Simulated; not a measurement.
# What other settings do to the phonons of SnOs (built on the sites of a database entry of ZrRu), part 2 of 2

Wanted: the effect of changed and faulty phonon settings on SnOs (built on the sites of a database entry of ZrRu).

DFT PBE, scalar-relativistic, plane waves, norm-conserving pseudopotentials.

So far, highest frequency on the path or at a solved wavevector (cm⁻¹): step 3 (the dispersion) 232.

The structure was built from a prototype and need not be the compound's stable phase.

## 5. Test: a typed displacement of 0.08 Å

The change under test: a typed displacement of 0.08 Å. A short step drowns in force noise and a long one picks up anharmonic terms. Against the base run the input also has finite displacements, to which this key belongs, in place of linear response, in a 2×2×2 supercell.

Contents of input.yaml:

```yaml
crystal:
  lattice:
    - [3.2538998202, 0.0, 0.0]
    - [0.0, 3.2538998202, 0.0]
    - [0.0, 0.0, 3.2538998202]
  atoms:
    - { symbol: Sn, position: [0.5, 0.5, 0.5] }
    - { symbol: Os, position: [0.0, 0.0, 0.0] }
kpoints:
  mp_grid: { grid: [12, 12, 12] }
hamiltonian:
  xc: pbe
  pseudopotentials: { kind: nc }
scf:
  occupations: { method: methfessel_paxton, width: 0.15 }
output:
  eigenvalues: true
phonons:
  method: fd
  supercell: [2, 2, 2]
  temperatures: { t_max: 1000, t_step: 50 }
  qpath:
    path:
      - [[0.0, 0.0, 0.0], [0.0, 0.5, 0.0], [0.5, 0.5, 0.0], [0.0, 0.0, 0.0], [0.5, 0.5, 0.5], [0.0, 0.5, 0.0]]
      - [[0.5, 0.5, 0.5], [0.5, 0.5, 0.0]]
    npoints: 10
  amplitude: 0.08
```

On the command line:

```sh
> dft run input.yaml --threads 4 --pin off --max-ram 7168MiB --backend cpu --events-out ev --progress --plain --runs-dir out
```

Numbers of over 12 decimals in the logs are rounded to 6 here.

What it wrote:

```text
Engine: dft, aarch64-unknown-linux-gnu
Pseudopotentials: kind: nc
Pseudopotential: Sn, nc, valence charge 14, recommended cutoff 979.609905 eV (normal), Sn.nc.paw
Pseudopotential: Os, nc, valence charge 16, recommended cutoff 1006.821291 eV (normal), Os.nc.paw
Functional definition: PBE
  parameter kappa = 0.804
  parameter beta = 0.066725
  exchange = pbe_x(kappa = kappa, mu = beta*pi^2/3)
  correlation = pbe_c(beta = beta)
Crystal: 16 atoms, lattice volume = 275.615 Å³
Basis set: ecut = 1006.821291 eV, 20005 PW (Γ), exchange–correlation on 144×144×144 points (8 copies of the dense FFT grid, shifted against one another)
Bands: 143, of which v1, the nominal top of the filled ones, is band 120 counted from 1 (119 counted from 0)
Symmetry: 384 space group operations
k-points: 20 of 216
Non-local potential: Sn, projectors of the file, l = 0: 3, l = 1: 3, l = 2: 2, l = 3: 2
Non-local potential: Os, projectors of the file, l = 0: 2, l = 1: 2, l = 2: 2, l = 3: 2
Initial density: handed on by an earlier stage of this run
Initial wavefunctions: those handed on with the density
Functional: x = pbe(κ = 0.804, μ = 0.219515), c = pbe(β = 0.066725)
SCF iter   1: F=—  HF=-39666.167766 eV  |F-HF|=—  |Δ(HF+E_count)|=         —  Δρ=1.64e-7  dr2=2.54e-11  ethr=4.17e-12  ⟨swp⟩=3.0  Hψ=7301  notcnv=0  defer=4
preconditioner: auto → Kerker (q_TF=auto, 2.666 Å⁻¹)  [metal: Δε(μ)=0.030 eV  Ē_g=14.705 eV  σ=0.150 eV  W_gap=0.17  n_scr=80 (ndim 8)  ℏωp=29.7 eV  f_vac=0.000  D(μ)=3.16/eV (n_scr^D=18)]
SCF iter   2: F=-39666.167766 eV  HF=-39666.167766 eV  |F-HF|=7.28e-12  |Δ(HF+E_count)|=    0.00e0  S|Δr|=    0.00e0  Δρ=8.98e-8  dr2=5.90e-12  ethr=1.00e-12  ⟨swp⟩=7.0  Hψ=9203  notcnv=0
SCF 1 converged in 2 iterations: F = -39666.167766 eV  dr2 = 5.90e-12
[...]
Bands: 19, of which v1, the nominal top of the filled ones, is band 15 counted from 1 (14 counted from 0)
Symmetry: 48 space group operations
k-points: 84 of 1728
[...]
eigensolver tolerance schedule: the retry pair's looser diagonalisation over-reported the residual by 549358.45 of it (diagonalisation noise at an unbounded share of the residual, at the tolerance the schedule requests for it); recorded, not acted on — ethr = c·dr2/N_el stays at c = 1.0e-1
[...]
SCF 2 converged in 2 iterations: F = -4958.270971 eV  dr2 = 1.72e-11
phonons: the bands overlap, so this run is a metal and interpolates without the dipole-dipole term. If the crystal is really an insulator or semiconductor, its LO-TO splitting is missing
Symmetry: 6 space group operations
k-points: 32 of 216 (time reversal used)
[...]
```

Wall time 3.6 min (4 threads of Arm Neoverse V2, shared host); peak memory 5.1 GiB.

The run was cut off at the time limit after its SCF cycle had converged; no result of it is taken.

## 6. Test: shifted k mesh

The change under test: shifted k mesh. A shifted mesh samples other points and can lower the symmetry. Against the base run the input also has a 2×2×2 q mesh.

input.yaml: that of step 5 with these lines changed.

```diff
@@ -9,3 +9,3 @@
 kpoints:
-  mp_grid: { grid: [12, 12, 12] }
+  mp_grid: { grid: [12, 12, 12], shift: [0.5, 0.5, 0.5] }
 hamiltonian:
@@ -18,4 +18,4 @@
 phonons:
-  method: fd
-  supercell: [2, 2, 2]
+  method: dfpt
+  qmesh: [2, 2, 2]
   temperatures: { t_max: 1000, t_step: 50 }
@@ -26,2 +26 @@
     npoints: 10
-  amplitude: 0.08
```

What it wrote:

```text
[...]
Crystal: 2 atoms, lattice volume = 34.452 Å³
Basis set: ecut = 1006.821291 eV, 2517 PW (Γ), exchange–correlation on 72×72×72 points (8 copies of the dense FFT grid, shifted against one another)
Bands: 19, of which v1, the nominal top of the filled ones, is band 15 counted from 1 (14 counted from 0)
Symmetry: 48 space group operations
k-points: 56 of 1728
[...]
SCF iter   1: F=—  HF=-4958.369705 eV  |F-HF|=—  |Δ(HF+E_count)|=         —  Δρ=3.98e-2  dr2=2.92e-1  ethr=3.10e-3  ⟨swp⟩=7.6  Hψ=6317  notcnv=0
[...]
SCF iter  10: F=-4958.275282 eV  HF=-4958.275282 eV  |F-HF|=9.09e-13  |Δ(HF+E_count)|=  2.73e-12  S|Δr|=    0.00e0  Δρ=3.43e-8  dr2=1.69e-13  ethr=1.00e-12  ⟨swp⟩=14.5  Hψ=8555  notcnv=0
SCF 1 converged in 10 iterations: F = -4958.275282 eV  dr2 = 1.69e-13
k-points: 84 of 1728
[...]
SCF iter   8: F=-4958.270971 eV  HF=-4958.270971 eV  |F-HF|=1.82e-12  |Δ(HF+E_count)|=  7.46e-11  S|Δr|=    0.00e0  Δρ=6.76e-8  dr2=9.40e-13  ethr=1.00e-12  ⟨swp⟩=7.1  Hψ=9851  notcnv=0
SCF 2 converged in 8 iterations: F = -4958.270971 eV  dr2 = 9.40e-13
[...]
SCF converged after 10 iterations
[...]
Free energy (F): -4958.275282 eV
[...]
Internal energy: -4958.274481 eV  (E = F + TS)
E sigma→0 (E₀):  -4958.275081 eV
Entropy (-TS):   -0.000801 eV (-0.400 meV/atom)
Fermi energy:    19.997708 eV
[...]
--- Band table (eV; the first three rows and the last of 56) ---
  k-point 0: bands = [... 11 lower, 16.0890, 19.0129, 19.1734, 19.1734, 22.1583, 22.2655, 22.2655, 27.1620]
  k-point 1: bands = [... 11 lower, 16.1255, 18.5454, 18.7034, 19.1897, 21.2166, 22.8634, 22.9787, 28.0373]
  k-point 2: bands = [... 11 lower, 16.1911, 18.0207, 18.1226, 19.1926, 20.3051, 23.8570, 24.0471, 28.6326]
  k-point 55: bands = [... 11 lower, 14.1432, 16.8227, 20.2648, 20.2648, 21.5297, 22.6830, 22.6830, 24.4582]
[...]
ASR residual: 1.618e-4 → 0.000e0 eV/Å²; symmetrization residual: 6.604e-5 eV/Å²
  ASR residual per site (eV/Å²): 5.92e-5 1.62e-4
  Γ frequencies (cm⁻¹): 0.00 0.00 0.00 145.43 145.43 145.43
--- Phonons (arbitrary-q DFPT): 4 irreducible q on the 2×2×2 mesh ---
[...]
interpolated dispersion: 62 rows × 6 modes
[...]
```

It took 82 s on 4 threads; peak memory 1.2 GiB; 5.3 min of CPU time.

This step gave:

* sum-rule residual before enforcement: 1.62e-4 eV/Å²
* highest frequency on the path or at a solved wavevector: 229.9 cm⁻¹
* mean frequency: 133.6 cm⁻¹
* Debye temperature (second moment): 259 K
* logarithmic mean frequency: 127.3 cm⁻¹
* highest optical mode at the zone centre (no LO-TO term): 145.4 cm⁻¹
* lowest optical zone-centre mode: 145.4 cm⁻¹
* lowest mode on the q mesh (acoustic modes at Γ apart): 93.16 cm⁻¹
* zero-point energy per atom: 24.84 meV
* heat capacity at 300 K: 24.04 J/(mol atoms K)
* vibrational entropy at 300 K: 37.71 J/(mol atoms K)

Frequencies (cm⁻¹) solved at each irreducible wavevector; negative means imaginary. Frequencies by wavevector, by row:

| q in reciprocal lattice units | star | mode 1 | mode 2 | mode 3 | mode 4 | mode 5 | mode 6 |
| --- | --- | --- | --- | --- | --- | --- | --- |
| 0 0 0 | 1 | 0 | 0 | 0 | 145.4 | 145.4 | 145.4 |
| 0 0 -0.5 | 3 | 93.2 | 93.2 | 126.4 | 129 | 129 | 229.9 |
| 0 -0.5 -0.5 | 3 | 103.5 | 106.8 | 106.8 | 109.6 | 192.7 | 192.7 |
| -0.5 -0.5 -0.5 | 1 | 135.5 | 135.5 | 135.5 | 178.6 | 178.6 | 178.6 |

Patterns of degenerate modes are one choice out of their space. The modes at Γ (shares of kinetic energy by element, %):

| mode | frequency (cm⁻¹) | symmetry | Sn % | Os % |
| --- | --- | --- | --- | --- |
| 1 | 0.0 | acoustic | 38 | 62 |
| 2 | 0.0 | acoustic | 38 | 62 |
| 3 | 0.0 | acoustic | 38 | 62 |
| 4 | 145.4 | T1u | 62 | 38 |
| 5 | 145.4 | T1u | 62 | 38 |
| 6 | 145.4 | T1u | 62 | 38 |

With shifted k mesh the modes at Γ move by up to 2.5 cm⁻¹.

## 7. Outcome

- highest optical mode at the zone centre (no LO-TO term), base: 143 cm⁻¹
- lowest optical zone-centre mode, base: 143 cm⁻¹
- highest optical mode at the zone centre (no LO-TO term), shifted k mesh: 145 cm⁻¹
- lowest optical zone-centre mode, shifted k mesh: 145 cm⁻¹

**Reading.** With a path without a q mesh the run was refused at the start: a path without a q mesh. With a typed displacement of 0.08 Å the run was stopped at its time limit after 216 s, which says nothing on the setting. With shifted k mesh the modes at Γ move by up to 2.5 cm⁻¹. With no gap, or one that is small against the smearing, the frequencies hang on the k mesh and the smearing, most of all near Kohn anomalies. Spin-orbit coupling is left out, which can matter for the heavy elements here. A phonon run warned that its eigensolver left some bands unconverged in a pass. The starting cell was built on a prototype and not taken from a measurement, so the phase need not exist. These are harmonic frequencies at zero temperature: anharmonic shifts, linewidths and thermal expansion are left out.

[Logs are printed without paths, hosts, clocks, repeated set-up lines and the standing remarks that a program may print on its own settings, such as how far it seeks lower states.]

[Hosts, paths, dates, database ids (printed as entryN), source tags and the programs' standing remarks are cut or masked in the printed files.]
